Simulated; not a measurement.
The compound is MnBr2 (1T sheet).

The cell holds 3 atoms: 1 Mn and 2 Br. Its edges and angles: a = 3.477 Å, b = 3.477 Å, c = 30.018 Å, α = 90.0°, β = 90.0°, γ = 120.0°. Vacuum lies along c.

```xyz
3
Lattice="0.0000 2.4583 2.4583 2.4583 -2.4583 0.0000 17.3306 17.3306 -17.3306" Properties=species:S:1:pos:R:3
Mn    5.5162    5.5162   -5.5162
Br    7.9228    5.4645   -5.4645
Br    5.5680    5.5680   -3.1097
```

The structure was relaxed with LDA. The structure was generated from a model, not taken from a measurement. The runs that relaxed it are not among those shown. The program's search for lower electronic states was switched off, so nothing shows that the state found is the lowest. PAW set soft_2, made with PBE.

A constrained-RPA run (non-magnetic LDA; Mn t2g + anion p, bands v9 to v1, 6×6×1 mesh, medium accuracy) builds 9 functions on bands 7.5 eV wide, with 17.0 electrons in the window. The bare on-site interaction is 18.6 eV and the bare J 0.66 eV.

Q: Estimate U, U′ and J.

On the Mn t2g shell, U = 2.96 eV (16 % of the bare value), U′ = 2.03 eV, J = 0.44 eV.

The parent state is non-magnetic and the interaction static (zero frequency); U depends on the window and the orbitals, so it belongs to this model alone. A window that holds the anion p bands defines a model with explicit ligands; its U belongs to that model and is not the U of DFT+U.

Run time: 6.5 min on 4 threads of Arm Neoverse V2, shared host (SCF and constrained RPA, LDA, MnBr2, 3 atoms, k-mesh 12×12×1, cutoff 420 eV, screening k-mesh 6×6×1).

[Paths, hosts, dates, memory and timing lines, banners, echoed tables and standing remarks are left out of the program output.]

[Logs are printed without paths, hosts, clocks, repeated set-up lines and the standing remarks that a program may print on its own settings, such as how far it seeks lower states.]

[Runs of the session that timed out or met a known fault of the program may be left out.]

[Hosts, paths, dates, database ids (printed as entryN), source tags and the programs' standing remarks are cut or masked in the printed files.]
